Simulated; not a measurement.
# Sn2Os (built on the sites of a database entry of FeSi2): heat capacity C_V against temperature, fitted and tested on a withheld row

System: Sn2Os (built on the sites of a database entry of FeSi2), 1 Os and 2 Sn in the cell, space group P4/mmm. Cell as run: a = 3.173, b = 3.173, c = 6.142 Å, angles 90.0, 90.0, 90.0°, 3 atoms. From the study “Lattice dynamics of Sn2Os (built on the sites of a database entry of FeSi2)”.

Method: DFT PBEsol, scalar-relativistic, plane waves, PAW. Settings shared by all rows: cutoff 420 eV, 16×16×8 k-mesh, 4×4×2 q-mesh, Methfessel-Paxton occupations, smearing width 0.2 eV. The program's warnings: phonon interpolation lacks quadrupole term. Spin-orbit coupling is left out, which can matter for the heavy elements here. The starting cell was built on a prototype and not taken from a measurement, so the phase need not exist. These are harmonic frequencies at zero temperature: anharmonic shifts, linewidths and thermal expansion are left out.

Harmonic thermodynamic functions per atom, from the density of states. Interpolated from a 4×4×2 q mesh.

Computed values, one withheld:

```tsv
temperature (K)	heat capacity C_V (J/mol-atom/K)
0	0.00
50	10.32
100	18.92
200	23.15
300	?
400	24.47
500	24.64
600	24.73
700	24.79
800	24.82
900	24.85
1000	24.86
```

Q: Fit the rows given and predict the heat capacity C_V at temperature = 300 K.

**Law.** At high temperature the harmonic heat capacity approaches 3R as C_V = 3R (1 − Θ²/20T² + b/T⁴), a parabola in 1/T², with Θ the second-moment Debye temperature. Only rows above 0.85 × 3R are used. In symbols, C_V = c0 + c1 w + c2 w², w = 10⁴/T², with heat capacity C_V in J/mol-atom/K.

**Fit.** Least squares on 8 rows gives c0 = 24.9406, c1 = -7.6196 and c2 = 1.8275.

```tsv
temperature (K)	w	computed	fit	computed − fit
200	0.25	23.15	23.150	0.000
400	0.0625	24.47	24.472	-0.002
500	0.04	24.64	24.639	0.001
600	0.027778	24.73	24.730	0.000
700	0.020408	24.79	24.786	0.004
800	0.015625	24.82	24.822	-0.002
900	0.012346	24.85	24.847	0.003
1000	0.01	24.86	24.865	-0.005
```

The intercept, 24.94, stands against 3R = 24.94 J/(mol K). From the linear term, Θ = √(−20 × 10⁴ c1 / c0) = 247 K.

**Prediction.** At temperature = 300 K, w = 0.11111, so the law predicts 24.117 J/mol-atom/K. The computed value is 24.12 J/mol-atom/K, within one unit of its last digit of the prediction. The row lies between fitted rows, so this is an interpolation. The miss is of the size of the rounding of the printed values.

The run (DFPT phonons, PBEsol, Sn2Os, 3 atoms, k-mesh 16×16×8, cutoff 420 eV, q-mesh 4×4×2) took 8.8 min on 8 threads of Intel Xeon Platinum 8488C (Sapphire Rapids), shared host.

[Logs are printed without paths, hosts, clocks, repeated set-up lines and the standing remarks that a program may print on its own settings, such as how far it seeks lower states.]

[Hosts, paths, dates, database ids (printed as entryN), source tags and the programs' standing remarks are cut or masked in the printed files.]
